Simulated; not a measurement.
# Ir(110) / 2 × (2 Au(110), 2 Ir(110)) / Ir(110): do interface resistances add?, part 3 of 3

Wanted: transmission through repeats of Ir(110) / 2 × (2 Au(110), 2 Ir(110)) / Ir(110).

unnamed code; plane-wave DFT, PBE, PAW files; ballistic transport by layer matching (Landauer), zero bias; PAW set soft_1.

So far, transmission per spin nearest the Fermi level: step 2 (with 2 films) 0.845; step 3 (22 atoms, bilayers 3) 0.744; step 4 (26 atoms, bilayers 4) 0.701; step 5 (30 atoms, bilayers 5) 0.675.

## Step 7: With 3 films

The same run once more with an input made wrong on purpose.

This step: plane-wave DFT, PBE, PAW files; ballistic transport by layer matching (Landauer), zero bias; changed: scf.mixing = {"algorithm": "anderson", "beta": 0.005, "ndim": 1}, scf.max_iter = 75; PAW set soft_1.

System of this step: Ir(110) / 3 × (2 Au(110), 2 Ir(110)) / Ir(110). The cell holds 22 atoms: 16 Ir and 6 Au. Cell: a = 2.715 Å, b = 3.839 Å, c = 31.480 Å, α = 90.0°, β = 90.0°, γ = 90.0°. It derives from Ir and Au. Regions: lead, 12 atoms (12 Ir); films, 10 atoms (6 Au and 4 Ir). The structure is stacked along c, and the current runs across the ab planes.

Input file input.yaml:

```yaml
crystal:
  lattice:
    - [2.7148657757, 0.0, 0.0]
    - [0.0, 3.8394, 0.0]
    - [0.0, 0.0, 31.480078087]
  atoms:
    - { symbol: Ir, position: [0.0, 0.0, 0.0215601893] }
    - { symbol: Ir, position: [0.5, 0.5, 0.064680568] }
    - { symbol: Ir, position: [0.0, 0.0, 0.1078009467] }
    - { symbol: Ir, position: [0.5, 0.5, 0.1509213254] }
    - { symbol: Ir, position: [0.0, 0.0, 0.194041704] }
    - { symbol: Ir, position: [0.5, 0.5, 0.2371620827] }
    - { symbol: Au, position: [0.0, 0.0, 0.2845617672] }
    - { symbol: Au, position: [0.5, 0.5, 0.3362407574] }
    - { symbol: Ir, position: [0.0, 0.0, 0.3836404418] }
    - { symbol: Ir, position: [0.5, 0.5, 0.4267608205] }
    - { symbol: Au, position: [0.0, 0.0, 0.4741605049] }
    - { symbol: Au, position: [0.5, 0.5, 0.5258394951] }
    - { symbol: Ir, position: [0.0, 0.0, 0.5732391795] }
    - { symbol: Ir, position: [0.5, 0.5, 0.6163595582] }
    - { symbol: Au, position: [0.0, 0.0, 0.6637592426] }
    - { symbol: Au, position: [0.5, 0.5, 0.7154382328] }
    - { symbol: Ir, position: [0.0, 0.0, 0.7628379173] }
    - { symbol: Ir, position: [0.5, 0.5, 0.805958296] }
    - { symbol: Ir, position: [0.0, 0.0, 0.8490786746] }
    - { symbol: Ir, position: [0.5, 0.5, 0.8921990533] }
    - { symbol: Ir, position: [0.0, 0.0, 0.935319432] }
    - { symbol: Ir, position: [0.5, 0.5, 0.9784398107] }
kpoints:
  mp_grid: { grid: [14, 10, 1] }
hamiltonian:
  xc: pbe
  pseudopotentials: { kind: paw, paw: { folder: soft_1 } }
scf:
  occupations: { method: fermi_dirac, width: 0.1 }
  mixing: { algorithm: anderson, beta: 0.005, ndim: 1 }
  max_iter: 75
output:
  transmission:
    leads: [[0, 1]]
    kmesh: [26, 20]
    e_range: [-0.27, 0.27]
    de: 0.036
  write_potential: true
  write_density: true
  volumetric_format: npy
```

The run is started by

```
dft run input.yaml --threads 4 --pin off --max-ram 8192MiB --backend cpu --events-out ev --progress --plain --runs-dir out
```

Numbers of over 12 decimals in the logs are rounded to 6 here.

The log of the run:

```text
Engine: dft, aarch64-unknown-linux-gnu
Pseudopotentials: kind: paw
Pseudopotential: Ir, paw, valence charge 17, recommended cutoff 420 eV (normal), soft_1/Ir.paw
Pseudopotential: Au, paw, valence charge 19, recommended cutoff 420 eV (normal), soft_1/Au.paw
Functional definition: PBE
  parameter kappa = 0.804
  parameter beta = 0.066725
  exchange = pbe_x(kappa = kappa, mu = beta*pi^2/3)
  correlation = pbe_c(beta = beta)
Crystal: 22 atoms, lattice volume = 328.131 Å³
Basis set: ecut = 420 eV, 6429 PW (Γ)
Bands: 232, of which v1, the nominal top of the filled ones, is band 193 counted from 1 (192 counted from 0)
Symmetry: 8 space group operations
Space group: Pmmn (ITA 59), of the structure as read, at distance tolerance 6.9e-5 Å
k-points: 48 of 140
Non-local potential: Ir, projectors of the file, l = 0: 3, l = 1: 2, l = 2: 2, l = 3: 1
Non-local potential: Au, projectors of the file, l = 0: 3, l = 1: 2, l = 2: 2, l = 3: 1
PAW form: soft (Blöchl's): semilocal exchange-correlation on the pseudo side does not see the compensation charge
PAW one-centre angular grid: Ir, 590 points (default); XC on 64 Gauss nodes
PAW one-centre angular grid: Au, 590 points (default); XC on 64 Gauss nodes
Initial density: superposition of atomic densities (chi_scale 0.1, normalization cell, long waves of neutral atoms (reshape's long-wave potential 20.75 eV rms, cloud 2.77 Å wide))
Initial wavefunctions: pseudopotential atomic-orbital guess
Functional: x = pbe(κ = 0.804, μ = 0.219515), c = pbe(β = 0.066725)
SCF iter   1: F=—  HF=-269959.098067 eV  |F-HF|=—  |Δ(HF+E_count)|=         —  Δρ=3.27e-1  dr2=6.11e3  ethr=3.10e-3  ⟨swp⟩=5.3  Hψ=37436  notcnv=0  defer=256
preconditioner: auto → Kerker (q_TF=auto, 2.803 Å⁻¹)  [metal: Δε(μ)=0.001 eV  Ē_g=8.144 eV  σ=0.100 eV  W_gap=0.00  n_scr=104 (ndim 1)  ℏωp=29.7 eV  f_vac=0.000  D(μ)=22.14/eV (n_scr^D=260)]
SCF iter   2: F=—  HF=-269956.879810 eV  |F-HF|=—  |Δ(HF+E_count)|=    2.22e0  Δρ=3.21e-1  dr2=5.88e3  ethr=3.10e-3  ⟨swp⟩=1.0  Hψ=12827  notcnv=0  defer=244
SCF iter   3: F=—  HF=-269954.722188 eV  |F-HF|=—  |Δ(HF+E_count)|=    2.16e0  Δρ=3.16e-1  dr2=5.66e3  ethr=3.10e-3  ⟨swp⟩=1.0  Hψ=10521  notcnv=0  defer=244
SCF iter   4: F=—  HF=-269952.634786 eV  |F-HF|=—  |Δ(HF+E_count)|=    2.09e0  Δρ=3.10e-1  dr2=5.43e3  ethr=3.10e-3  ⟨swp⟩=1.0  Hψ=10521  notcnv=0  defer=244
SCF iter   5: F=—  HF=-269950.617708 eV  |F-HF|=—  |Δ(HF+E_count)|=    2.02e0  Δρ=3.05e-1  dr2=5.21e3  ethr=3.10e-3  ⟨swp⟩=1.0  Hψ=10521  notcnv=0  defer=244
SCF iter   6: F=—  HF=-269948.670357 eV  |F-HF|=—  |Δ(HF+E_count)|=    1.95e0  Δρ=2.99e-1  dr2=4.99e3  ethr=3.10e-3  ⟨swp⟩=1.0  Hψ=10703  notcnv=0  defer=244
SCF iter   7: F=—  HF=-269946.791984 eV  |F-HF|=—  |Δ(HF+E_count)|=    1.88e0  Δρ=2.94e-1  dr2=4.77e3  ethr=3.10e-3  ⟨swp⟩=1.0  Hψ=11633  notcnv=0  defer=284
SCF iter   8: F=—  HF=-269944.981516 eV  |F-HF|=—  |Δ(HF+E_count)|=    1.81e0  Δρ=2.88e-1  dr2=4.56e3  ethr=3.10e-3  ⟨swp⟩=1.0  Hψ=11210  notcnv=0  defer=342
SCF iter   9: F=—  HF=-269943.237658 eV  |F-HF|=—  |Δ(HF+E_count)|=    1.74e0  Δρ=2.83e-1  dr2=4.35e3  ethr=3.10e-3  ⟨swp⟩=1.0  Hψ=10743  notcnv=0  defer=375
[...]
SCF iter  69: F=—  HF=-269903.332921 eV  |F-HF|=—  |Δ(HF+E_count)|=   1.99e-1  Δρ=9.29e-2  dr2=3.33e2  ethr=3.10e-3  ⟨swp⟩=1.0  Hψ=10700  notcnv=0  defer=653
SCF iter  70: F=—  HF=-269903.140141 eV  |F-HF|=—  |Δ(HF+E_count)|=   1.93e-1  Δρ=9.16e-2  dr2=3.24e2  ethr=3.10e-3  ⟨swp⟩=1.0  Hψ=10577  notcnv=0  defer=653
SCF iter  71: F=—  HF=-269902.952804 eV  |F-HF|=—  |Δ(HF+E_count)|=   1.87e-1  Δρ=9.02e-2  dr2=3.15e2  ethr=3.10e-3  ⟨swp⟩=1.0  Hψ=10569  notcnv=0  defer=653
SCF iter  72: F=—  HF=-269902.770736 eV  |F-HF|=—  |Δ(HF+E_count)|=   1.82e-1  Δρ=8.89e-2  dr2=3.07e2  ethr=3.10e-3  ⟨swp⟩=1.0  Hψ=10471  notcnv=0  defer=653
SCF iter  73: F=—  HF=-269902.593458 eV  |F-HF|=—  |Δ(HF+E_count)|=   1.77e-1  Δρ=8.77e-2  dr2=2.99e2  ethr=3.10e-3  ⟨swp⟩=8.7  Hψ=57444  notcnv=0
SCF iter  74: F=—  HF=-269902.421365 eV  |F-HF|=—  |Δ(HF+E_count)|=   1.72e-1  Δρ=8.64e-2  dr2=2.92e2  ethr=3.10e-3  ⟨swp⟩=4.1  Hψ=48609  notcnv=0
SCF iter  75: F=—  HF=-269902.253981 eV  |F-HF|=—  |Δ(HF+E_count)|=   1.67e-1  Δρ=8.52e-2  dr2=2.84e2  ethr=3.10e-3  ⟨swp⟩=4.1  Hψ=49126  notcnv=0
Error: did not converge after 75 iterations: dr2 = 2.84e2 (threshold 1.00e-7), under the density mixer `anderson`; raise `scf.max_iter`, which need not help a stalled SCF, or adjust the mixing (`scf.mixing`) or, under a smearing, its width (`scf.occupations.width`, in either direction: another width is another result); this SCF holds its density and magnetisation to the symmetry operations that it keeps, and cannot e [...]
```

The job ended after 5.8 min (4 threads of Arm Neoverse V1, shared host; peak memory 3.1 GiB).

Residual by cycle:

cycle, log10 residual and a bar from the least value:
```
        1        3.8 ##############################
        8        3.7 ###########################
       14        3.5 ########################
       21        3.4 #####################
       28        3.2 #################
       35        3.1 ##############
       41        3.0 ###########
       48        2.8 ########
       55        2.7 ######
       62        2.6 ####
       68        2.5 ##
       75        2.5
```

No converged result was reached; the numbers in the log don't describe the system.

After 75 cycles the residual stands at 284, against 1021 at cycle 38 and a least value of 284. The cap of 75 cycles in the input ended the loop.

The program's message: “Error: did not converge after 75 iterations: dr2 = 2.84e2 (threshold 1.00e-7), under the density mixer `anderson`; raise `scf.max_iter`, which need not help a stalled SCF, or adjust the mixing (`scf.m …”

The fault put into the input: mixing far too weak (scf.mixing).

## Step 8: Summary of results

```
area resistance, 2 films : 1.13 fΩ m²
area resistance, 3 films : 1.36 fΩ m²
area resistance, 4 films : 1.45 fΩ m²
area resistance, 5 films : 1.53 fΩ m²
```

In words: The stack adds 1.1 fΩ m² with 2 films and 1.5 fΩ m² with 5. From 3 films on no step exceeds the two runs' error estimates together, so further interfaces add little that these runs resolve. Atoms sit on ideal sites and aren't relaxed. Spin-orbit coupling is left out, which matters for Au and Ir. A lead's potential steps by up to 40 meV from period to period, which the log calls too much, so longer leads could move the result. The program's estimate of the error from the leads' steps alone runs to 17019 %. Au(110) is compressed by 5.9 % in plane to fit Ir(110), at its own atomic volume.

[Logs are printed without paths, hosts, clocks, repeated set-up lines and the standing remarks that a program may print on its own settings, such as how far it seeks lower states.]

[Hosts, paths, dates, database ids (printed as entryN), source tags and the programs' standing remarks are cut or masked in the printed files.]
